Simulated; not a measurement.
**1T-PbI2 bilayer (AB) in a perpendicular field**

Aim: how the 1T-PbI2 bilayer (AB) screens a field along its normal, and what the field does to its bands. A positive field points along +c.

Calculated with an electronic-structure code; plane-wave DFT, PBE-D3(BJ), built-in PAW, in the first sound run; inputs show where later runs differ.

## (1) Starting point

The cell holds 6 atoms: 4 I and 2 Pb. Its edges and angles: a = 4.660 Å, b = 4.660 Å, c = 44.778 Å, α = 90.0°, β = 90.0°, γ = 120.0°. Regions: layer 1: 1T-PbI2, 3 atoms (2 I and 1 Pb); layer 2: 1T-PbI2, 3 atoms (2 I and 1 Pb). Vacuum lies along c.

## (2) Relaxing the slab

The starting cell is a guess, so the in-plane lattice and the atoms are relaxed first, with the slab cut off from its images along the normal.

input.yaml

```yaml
crystal:
  lattice:
    - [4.66, 0.0, 0.0]
    - [-2.33, 4.0356783816, 0.0]
    - [0.0, 0.0, 44.7777087644]
  atoms:
    - { symbol: I, position: [0.6666666667, 0.3333333333, 0.4232016448] }
    - { symbol: Pb, position: [0.0, 0.0, 0.4431764764] }
    - { symbol: I, position: [0.3333333333, 0.6666666667, 0.463151308] }
    - { symbol: I, position: [0.0, 0.0, 0.536848692] }
    - { symbol: Pb, position: [0.3333333333, 0.6666666667, 0.5568235236] }
    - { symbol: I, position: [0.6666666667, 0.3333333333, 0.5767983552] }
  periodic: [true, true, false]
kpoints:
  mp_grid: { grid: [12, 12, 1] }
hamiltonian:
  xc: pbe
  dispersion: d3bj
scf:
  occupations: { method: fermi_dirac, width: 0.05 }
  convergence: { dr2_threshold: 1.0e-09 }
relax:
  f_tol: 0.004
  max_steps: 90
  cell: {}
output:
  write_potential: true
  write_density: true
  volumetric_format: npy
```

On the command line:

```console
> dft run input.yaml --threads 4 --pin off --max-ram 6144MiB --backend cpu --events-out ev --progress --plain --runs-dir out
```

Numbers of over 12 decimals in the logs are rounded to 6 here.

What it wrote:

```text
Warning: relax.cell: scf.convergence.dr2_threshold = 1e-9 eV is looser than the 2.10631962002e-10 eV advised for a relaxation that steers and ends on the stress (1e-10 eV for each atom of the cell: 6, times the square of relax.cell.stress_2d_tol = 0.05 N/m over 16.9 Å (the atoms' height at the walk's start and 5 Å past either face), 2.962e-2 GPa, over a crystal's default 0.05). What an SCF threshold leaves in a stress goes as its square root, and in the free energy as the threshold itself, and one threshold admits the most on a small cell: [figures from the program's tests cut] Set scf.convergence.dr2_threshold to 2.10631962002e-10 eV or tighter. [rest of the remark cut]
Engine: dft, aarch64-unknown-linux-gnu
Pseudopotentials: kind: paw
Pseudopotential: I, paw, valence charge 17, recommended cutoff 420 eV (normal), I.paw
Pseudopotential: Pb, paw, valence charge 14, recommended cutoff 420 eV (normal), Pb.paw
Functional definition: PBE
  parameter kappa = 0.804
  parameter beta = 0.066725
  exchange = pbe_x(kappa = kappa, mu = beta*pi^2/3)
  correlation = pbe_c(beta = beta)
Crystal: 6 atoms, lattice volume = 842.101 Å³
Basis set: ecut = 420 eV, 16535 PW (Γ), exchange–correlation on 64×64×600 points (8 copies of the dense FFT grid, shifted against one another)
Bands: 58, of which v1, the nominal top of the filled ones, is band 48 counted from 1 (47 counted from 0)
Symmetry: 12 space group operations
Space group: P-3m1 (ITA 164), of the structure as read, at distance tolerance 9.4e-5 Å
k-points: 19 of 144
Non-local potential: I, projectors of the file, l = 0: 2, l = 1: 2, l = 2: 2, l = 3: 2
Non-local potential: Pb, projectors of the file, l = 0: 2, l = 1: 2, l = 2: 2, l = 3: 2
PAW form: soft (Blöchl's): semilocal exchange-correlation on the pseudo side does not see the compensation charge
PAW one-centre angular grid: I, 590 points (default); XC on 64 Gauss nodes
PAW one-centre angular grid: Pb, 590 points (default); XC on 64 Gauss nodes
Initial density: superposition of atomic densities (neutral atoms: chi_scale 0, normalization atom), corrected by the library's trained network
Initial wavefunctions: pseudopotential atomic-orbital guess
Functional: x = pbe(κ = 0.804, μ = 0.219515), c = pbe(β = 0.066725)
SCF iter   1: F=—  HF=-53862.617133 eV  |F-HF|=—  |Δ(HF+E_count)|=         —  Δρ=1.12e-3  dr2=2.50e-2  ethr=1.77e-3  ⟨swp⟩=17.6  Hψ=7720  notcnv=0  defer=20
preconditioner: auto → Resta (q_TF=auto, 1.900 Å⁻¹)  ε∞=1.5  [insulator: Δε(μ)=1.182 eV  Ē_g=14.068 eV  σ=0.050 eV  W_gap=1.00  n_scr=116 (ndim 8)  ℏωp=9.6 eV  f_vac=0.762  D(μ)=0.00/eV (n_scr^D=0)  ε∞_Penn≈1.5  vacuum switching on, ρ_ref=1.4e-2 e/Å³]
SCF iter   2: F=—  HF=-53862.619721 eV  |F-HF|=—  |Δ(HF+E_count)|=   2.59e-3  Δρ=6.06e-4  dr2=5.31e-3  ethr=2.60e-5  ⟨swp⟩=3.6  Hψ=2883  notcnv=0  defer=74
SCF iter   3: F=—  HF=-53862.620571 eV  |F-HF|=—  |Δ(HF+E_count)|=   8.50e-4  Δρ=3.42e-4  dr2=4.05e-3  ethr=5.53e-6  ⟨swp⟩=3.8  Hψ=2644  notcnv=0  defer=74
SCF iter   4: F=—  HF=-53862.620482 eV  |F-HF|=—  |Δ(HF+E_count)|=   8.92e-5  Δρ=1.71e-4  dr2=3.08e-4  ethr=4.22e-6  ⟨swp⟩=2.9  Hψ=1594  notcnv=0  defer=74
SCF iter   5: F=—  HF=-53862.620871 eV  |F-HF|=—  |Δ(HF+E_count)|=   3.89e-4  Δρ=4.57e-5  dr2=1.81e-5  ethr=3.21e-7  ⟨swp⟩=3.4  Hψ=2133  notcnv=0  defer=74
SCF iter   6: F=—  HF=-53862.620896 eV  |F-HF|=—  |Δ(HF+E_count)|=   2.53e-5  Δρ=1.14e-5  dr2=1.09e-6  ethr=1.89e-8  ⟨swp⟩=3.7  Hψ=2606  notcnv=0  defer=74
SCF iter   7: F=—  HF=-53862.620918 eV  |F-HF|=—  |Δ(HF+E_count)|=   2.17e-5  Δρ=3.54e-6  dr2=1.06e-7  ethr=1.14e-9  ⟨swp⟩=3.7  Hψ=2348  notcnv=0  defer=74
SCF iter   8: F=—  HF=-53862.620918 eV  |F-HF|=—  |Δ(HF+E_count)|=   2.25e-7  Δρ=7.41e-7  dr2=5.35e-9  ethr=1.10e-10  ⟨swp⟩=2.9  Hψ=2115  notcnv=0  defer=76
SCF iter   9: F=-53862.620918 eV  HF=-53862.620918 eV  |F-HF|=2.40e-9  |Δ(HF+E_count)|=   2.18e-8  Δρ=2.15e-7  dr2=3.92e-10  ethr=1.04e-12  ⟨swp⟩=13.6  Hψ=9031  notcnv=0
SCF 1 converged in 9 iterations: F = -53862.620918 eV  dr2 = 3.92e-10
  greatest PAW one-centre occupation: 0.999 electrons in one spin orbital (limit 2), on the I atom at site 3 (counted from 0), in its partial waves of l = 2
relax step   1: F+E_penalty+E_count = -53862.62091834 eV  Δ(F+E_penalty+E_count) = +0.000e0 eV  max|allowed force component| = 4.170e0 eV/Å  Δτ_max = 0.0000 Å  P = +33.294 N/m  Ω = 842.101 Å³  fix = [c, alpha, beta]  reactions: c +0.000 N/m  (9 SCF iters, accepted)
Crystal: 6 atoms, lattice volume = 876.704 Å³
Basis set: ecut = 420 eV, 16943 PW (Γ), exchange–correlation on 64×64×600 points (8 copies of the dense FFT grid, shifted against one another)
Initial density: handed on by an earlier stage of this run
Initial wavefunctions: those handed on with the density
iter 1 solved again at ethr=6.63e-5 eV; its pass at ethr=3.10e-3 eV (dr2=6.36e-2 eV) is discarded
SCF iter   1: F=—  HF=-53866.429356 eV  |F-HF|=—  |Δ(HF+E_count)|=         —  Δρ=1.78e-3  dr2=6.54e-2  ethr=6.63e-5  ⟨swp⟩=4.3  Hψ=7974  notcnv=0
preconditioner: auto → Resta (q_TF=auto, 1.887 Å⁻¹)  ε∞=1.5  [insulator: Δε(μ)=1.284 eV  Ē_g=13.764 eV  σ=0.050 eV  W_gap=1.00  n_scr=116 (ndim 8)  ℏωp=9.4 eV  f_vac=0.758  D(μ)=0.00/eV (n_scr^D=0)  ε∞_Penn≈1.5  vacuum switching on, ρ_ref=1.4e-2 e/Å³]
SCF iter   2: F=—  HF=-53866.412243 eV  |F-HF|=—  |Δ(HF+E_count)|=   1.71e-2  Δρ=8.21e-4  dr2=4.39e-3  ethr=6.63e-5  ⟨swp⟩=4.9  Hψ=2086  notcnv=0  defer=5
SCF iter   3: F=—  HF=-53866.412569 eV  |F-HF|=—  |Δ(HF+E_count)|=   3.26e-4  Δρ=3.84e-4  dr2=1.98e-3  ethr=4.57e-6  ⟨swp⟩=3.5  Hψ=2180  notcnv=0  defer=5
SCF iter   4: F=—  HF=-53866.413008 eV  |F-HF|=—  |Δ(HF+E_count)|=   4.39e-4  Δρ=2.28e-4  dr2=2.77e-3  ethr=2.07e-6  ⟨swp⟩=3.6  Hψ=2420  notcnv=0  defer=5
SCF iter   5: F=—  HF=-53866.412640 eV  |F-HF|=—  |Δ(HF+E_count)|=   3.68e-4  Δρ=6.86e-5  dr2=2.74e-5  ethr=2.07e-6  ⟨swp⟩=2.7  Hψ=1441  notcnv=0  defer=7
SCF iter   6: F=—  HF=-53866.412659 eV  |F-HF|=—  |Δ(HF+E_count)|=   1.90e-5  Δρ=2.76e-5  dr2=7.50e-6  ethr=2.85e-8  ⟨swp⟩=3.2  Hψ=2405  notcnv=0  defer=7
SCF iter   7: F=—  HF=-53866.412690 eV  |F-HF|=—  |Δ(HF+E_count)|=   3.09e-5  Δρ=8.96e-6  dr2=6.57e-7  ethr=7.81e-9  ⟨swp⟩=3.3  Hψ=2512  notcnv=0  defer=8
SCF iter   8: F=—  HF=-53866.412690 eV  |F-HF|=—  |Δ(HF+E_count)|=   6.77e-8  Δρ=2.80e-6  dr2=6.48e-8  ethr=6.84e-10  ⟨swp⟩=3.0  Hψ=2220  notcnv=0  defer=8
SCF iter   9: F=—  HF=-53866.412690 eV  |F-HF|=—  |Δ(HF+E_count)|=   1.57e-8  Δρ=6.66e-7  dr2=3.15e-9  ethr=6.75e-11  ⟨swp⟩=3.0  Hψ=2223  notcnv=0  defer=9
[...]
relax step   9: F+E_penalty+E_count = -53869.87441240 eV  Δ(F+E_penalty+E_count) = -8.099e-2 eV  max|allowed force component| = 6.736e-2 eV/Å  Δτ_max = 0.1957 Å  P = -0.749 N/m  Ω = 867.856 Å³  energy of the carried Pulay correction = -9.092e-4 eV  fix = [c, alpha, beta]  reactions: c -0.000 N/m  (10 SCF iters, accepted)
relax step  10: F+E_penalty+E_count = -53869.93301255 eV  Δ(F+E_penalty+E_count) = -5.860e-2 eV  max|allowed force component| = 4.363e-2 eV/Å  Δτ_max = 0.1972 Å  P = -0.503 N/m  Ω = 837.925 Å³  energy of the carried Pulay correction = +1.501e-4 eV  fix = [c, alpha, beta]  reactions: c -0.000 N/m  (10 SCF iters, accepted)
relax step  11: F+E_penalty+E_count = -53869.95953330 eV  Δ(F+E_penalty+E_count) = -2.652e-2 eV  max|allowed force component| = 2.486e-2 eV/Å  Δτ_max = 0.1972 Å  P = -0.079 N/m  Ω = 807.146 Å³  energy of the carried Pulay correction = +1.279e-3 eV  fix = [c, alpha, beta]  reactions: c -0.000 N/m  (10 SCF iters, accepted)
relax step  12: F+E_penalty+E_count = -53869.96064221 eV  Δ(F+E_penalty+E_count) = -1.109e-3 eV  max|allowed force component| = 8.265e-3 eV/Å  Δτ_max = 0.0366 Å  P = +0.080 N/m  Ω = 802.078 Å³  energy of the carried Pulay correction = +1.469e-3 eV  fix = [c, alpha, beta]  reactions: c +0.000 N/m  (10 SCF iters, accepted)
relax step  13: F+E_penalty+E_count = -53869.96072733 eV  Δ(F+E_penalty+E_count) = -8.512e-5 eV  max|allowed force component| = 2.390e-3 eV/Å  Δτ_max = 0.0069 Å  P = +0.037 N/m  Ω = 802.116 Å³  energy of the carried Pulay correction = +1.468e-3 eV  fix = [c, alpha, beta]  reactions: c +0.000 N/m  (8 SCF iters, accepted)
relax step  14: F+E_penalty+E_count = -53869.96072230 eV  Δ(F+E_penalty+E_count) = +5.028e-6 eV  max|allowed force component| = 3.161e-4 eV/Å  Δτ_max = 0.0056 Å  P = -0.005 N/m  Ω = 803.517 Å³  energy of the carried Pulay correction = +1.415e-3 eV  fix = [c, alpha, beta]  reactions: c -0.000 N/m  (7 SCF iters, accepted)
Initial wavefunctions: pseudopotential atomic-orbital guess (no wavefunctions were taken with the density)
iter 1 solved again at ethr=1.34e-6 eV; its pass at ethr=3.10e-3 eV (dr2=1.29e-3 eV) is discarded
SCF iter   1: F=—  HF=-53869.959445 eV  |F-HF|=—  |Δ(HF+E_count)|=         —  Δρ=2.47e-5  dr2=9.44e-7  ethr=1.34e-6  ⟨swp⟩=4.9  Hψ=10407  notcnv=0
eigensolver tolerance schedule: the retry pair's looser diagonalisation over-reported the residual by 1366.88 of it (diagonalisation noise at 1.46 of the residual, at the tolerance the schedule requests for it); recorded, not acted on — ethr = c·dr2/N_el stays at c = 1.0e-1
preconditioner: auto → Resta (q_TF=auto, 1.915 Å⁻¹)  ε∞=1.5  [insulator: Δε(μ)=2.460 eV  Ē_g=13.279 eV  σ=0.050 eV  W_gap=1.00  n_scr=116 (ndim 8)  ℏωp=9.8 eV  f_vac=0.680  D(μ)=0.00/eV (n_scr^D=0)  ε∞_Penn≈1.5  vacuum switching on, ρ_ref=1.3e-2 e/Å³]
SCF iter   2: F=—  HF=-53869.959514 eV  |F-HF|=—  |Δ(HF+E_count)|=   6.88e-5  Δρ=1.18e-5  dr2=1.99e-7  ethr=9.83e-10  ⟨swp⟩=4.3  Hψ=3099  notcnv=0
SCF iter   3: F=—  HF=-53869.959514 eV  |F-HF|=—  |Δ(HF+E_count)|=   2.53e-7  Δρ=3.05e-6  dr2=1.11e-7  ethr=2.07e-10  ⟨swp⟩=3.2  Hψ=2261  notcnv=0
SCF iter   4: F=—  HF=-53869.959514 eV  |F-HF|=—  |Δ(HF+E_count)|=   3.36e-9  Δρ=1.18e-6  dr2=3.97e-8  ethr=1.16e-10  ⟨swp⟩=3.6  Hψ=2055  notcnv=0
SCF iter   5: F=—  HF=-53869.959514 eV  |F-HF|=—  |Δ(HF+E_count)|=  2.76e-10  Δρ=5.55e-7  dr2=1.29e-8  ethr=4.13e-11  ⟨swp⟩=2.0  Hψ=1221  notcnv=0
SCF iter   6: F=—  HF=-53869.959514 eV  |F-HF|=—  |Δ(HF+E_count)|=  8.73e-10  Δρ=2.36e-7  dr2=1.35e-9  ethr=1.34e-11  ⟨swp⟩=2.1  Hψ=1284  notcnv=0
SCF iter   7: F=-53869.959514 eV  HF=-53869.959514 eV  |F-HF|=1.02e-10  |Δ(HF+E_count)|=  8.73e-11  Δρ=5.39e-8  dr2=3.63e-11  ethr=1.04e-12  ⟨swp⟩=17.6  Hψ=7590  notcnv=0
SCF 15 converged in 7 iterations: F = -53869.959514 eV  dr2 = 3.63e-11
relax step  15: F+E_penalty+E_count = -53869.95951380 eV  Δ(F+E_penalty+E_count) = +1.209e-3 eV  max|allowed force component| = 3.187e-4 eV/Å  Δτ_max = 0.0000 Å  P = -0.011 N/m  Ω = 803.517 Å³  fix = [c, alpha, beta]  reactions: c -0.000 N/m  stress off target by 1.05e-2 N/m on what of the cell is left free  SCF on the basis re-selected at this cell (its energy is not comparable with the rows above)  (7 SCF iters)
basis re-selected at this cell: Δ(F+E_penalty+E_count) = +1.209e-3 eV, ΔP = -0.005 N/m vs the last step (what re-selecting the basis moved, of the pressure what is left beyond the Pulay correction that the steps carried, after the strain that the cell walked since its last selection, with what the two solves' SCF thresholds leave and, on support functions, any second-order correction that the steps lacked; it is no m [...]
WARN: The output density's exchange-correlation potential varies sharply where the density is thin. Do not read a vacuum level from v_tot or v_xc, or from such a field of the output density. On a cell that repeats whose density bears no net charge and no dipole along the vacuum's axis use v_es (v_loc + v_h of the components); under efield.dipole_correction with no amplitude use v_es + v_field, which holds any externa [...]
SCF converged after 7 iterations
Free energy (F): -53869.959514 eV
Harris-Foulkes:  -53869.959514 eV  (|F-HF|=1.02e-10)
Internal energy: -53869.959514 eV  (E = F + TS)
E sigma→0 (E₀):  -53869.959514 eV
Fermi energy:    -4.939899 eV
--- Per-component energies (eV) ---
  E_band       = -2821.458250
  E_kinetic    = 1326.827182
  E_local      = -321441.684560  (includes V_loc(G=0)·N_el)
  E_nonlocal   = 336.021665
  E_hartree    = 160030.082964
  E_xc         = -953.602842
  E_vxc        = -778.245795  (∫ρ·V_xc dr)
  E_paw        = -40069.693085  (= ΣΔE_a)
  E_vpaw       = -2324.541046  (= ΣTr[D̂ρ^β])
  E_aug_tail   = 0.000100  (compensation charges beyond the density's cutoff)
  E_ewald      = 146903.629719
  E_disp       = -1.540656  (pairwise vdW)
  E_smearing   = -0.000000  (= −TS)
  E_closure    = -0.000000  (closes the sum)
  Σ components = -53869.959514   (vs F -53869.959514, Δ=0.00e0)
--- Forces (eV/Å), atoms counted from 1 ---
  atom   1  I     -0.00000000     0.00000000    -0.00030940
  atom   2  Pb    -0.00000000     0.00000000     0.00031866
  atom   3  I      0.00000000    -0.00000000     0.00002310
  atom   4  I     -0.00000000     0.00000000    -0.00002310
  atom   5  Pb    -0.00000000     0.00000000    -0.00031866
  atom   6  I     -0.00000000    -0.00000000     0.00030940
  max |Σ_I F_I| component: 4.70e-18 eV/Å
--- 2D stress c σ (N/m, compression-positive) ---
       -0.010506      -0.000000      -0.000000
       -0.000000      -0.010506       0.000000
       -0.000000       0.000000      -0.000000
  P = ½ c Tr σ = -0.0105 N/m
--- Band table (eV; the first three rows and the last of 19) ---
  k-point 0: bands = [... 44 lower, -6.8987, -6.8319, -6.8319, -6.2843, -3.7866, -3.6718, -2.8455, -2.8455, ... 6 higher]
  k-point 1: bands = [... 44 lower, -6.9006, -6.8104, -6.5564, -6.2465, -3.5664, -3.4872, -2.9263, -2.8156, ... 6 higher]
  k-point 2: bands = [... 44 lower, -6.9218, -6.8056, -6.3578, -6.3114, -3.3541, -3.1668, -2.7847, -2.6283, ... 6 higher]
  k-point 18: bands = [... 44 lower, -7.3539, -7.1881, -6.4622, -6.4622, -2.6897, -2.4923, -2.4923, -2.2574, ... 6 higher]
  ° read free of the cell's end (the report's vacuum.weakly_bound_levels)
--- Relaxed structure (14 steps of the walk, 14 accepted, 1 SCFs on fresh bases) ---
  F+E_penalty+E_count = -53869.95951380 eV   max|allowed force component| = 3.187e-4 eV/Å   (the final SCF, on the basis selected at the relaxed cell)
  cell:  # Å, volume = 803.5173 Å³
    - [4.551991, 0, 0]
    - [-2.275995, 3.942140, 0]
    - [0, 0, 44.7777087644]
  atoms:
    - { symbol: I, position: [0.666667, 0.333333, 0.378495] }
    - { symbol: Pb, position: [-2.734873216511252e-17, 0, 0.420975] }
    - { symbol: I, position: [0.333333, 0.666667, 0.463343] }
    - { symbol: I, position: [-2.364286452649984e-19, 0, 0.536657] }
    - { symbol: Pb, position: [0.333333, 0.666667, 0.579025] }
    - { symbol: I, position: [0.666667, 0.333333, 0.621505] }
```

Elapsed: 3.1 min, on 4 threads of Arm Neoverse V2, shared host; peak memory 1.9 GiB.

Step by step:

```
step  energy less that of the first step (eV)  largest force component (eV/Å)  volume (Å³)
   1                                   0.0000                          4.1700       842.10
   2                                  -3.7918                          2.6690       876.70
   3                                  -5.5975                          1.6616       897.45
   4                                  -6.4264                          0.9105       914.05
   5                                  -6.7730                          0.4002       927.72
   6                                  -6.9500                          0.2770       921.36
   7                                  -7.0739                          0.1589       911.29
   8                                  -7.1725                          0.0983       893.23
   9                                  -7.2535                          0.0674       867.86
  10                                  -7.3121                          0.0436       837.93
  11                                  -7.3386                          0.0249       807.15
  12                                  -7.3397                          0.0083       802.08
  13                                  -7.3398                          0.0024       802.12
  14                                  -7.3398                          0.0003       803.52
 15*                                  -7.3386                          0.0003       803.52
```

Relaxation steps marked * repeat the geometry before them on a plane-wave basis chosen anew for their cell, so energy and pressure can jump there.

Forces are held to the 12 operations that the run works with; a distortion that breaks them can't arise in this run.

```
cell as run  before  after  change
      a (Å)   4.660  4.552  -2.3 %
      b (Å)   4.660  4.552  -2.3 %
```

The atoms that moved most (Å, along periodic axes as changes of fractional coordinates times the final cell, across vacuum about the mean position):

```
atom     dx     dy      dz  length
  I1  0.000  0.000  -2.002   2.002
  I6  0.000  0.000   2.002   2.002
 Pb5  0.000  0.000   0.994   0.994
 Pb2  0.000  0.000  -0.994   0.994
  I3  0.000  0.000   0.009   0.009
  I4  0.000  0.000  -0.009   0.009
```

Final coordinates:

```cif
data_structure
_symmetry_space_group_name_H-M 'P 1'
_symmetry_Int_Tables_number 1
_cell_length_a 4.5520
_cell_length_b 4.5520
_cell_length_c 44.7777
_cell_angle_alpha 90.000
_cell_angle_beta 90.000
_cell_angle_gamma 120.000
_cell_volume 803.52
loop_
_atom_site_label
_atom_site_type_symbol
_atom_site_fract_x
_atom_site_fract_y
_atom_site_fract_z
_atom_site_occupancy
I1 I 0.66667 0.33333 0.37849 1
Pb2 Pb 0.00000 0.00000 0.42098 1
I3 I 0.33333 0.66667 0.46334 1
I4 I 0.00000 0.00000 0.53666 1
Pb5 Pb 0.33333 0.66667 0.57902 1
I6 I 0.66667 0.33333 0.62151 1
```

Numbers from this step:

```yaml
gap_on_the_k_mesh: 2.460 eV
```

The lattice constant a goes from 4.660 to 4.552 Å.

[end of part 1 of 3]

[Logs are printed without paths, hosts, clocks, repeated set-up lines and the standing remarks that a program may print on its own settings, such as how far it seeks lower states.]

[Hosts, paths, dates, database ids (printed as entryN), source tags and the programs' standing remarks are cut or masked in the printed files.]

[Maps of the electrostatic potential energy from the program leave out the sawtooth potential of an applied field or a dipole correction, so their vacuum need not be flat; planar profiles and work functions include it.]
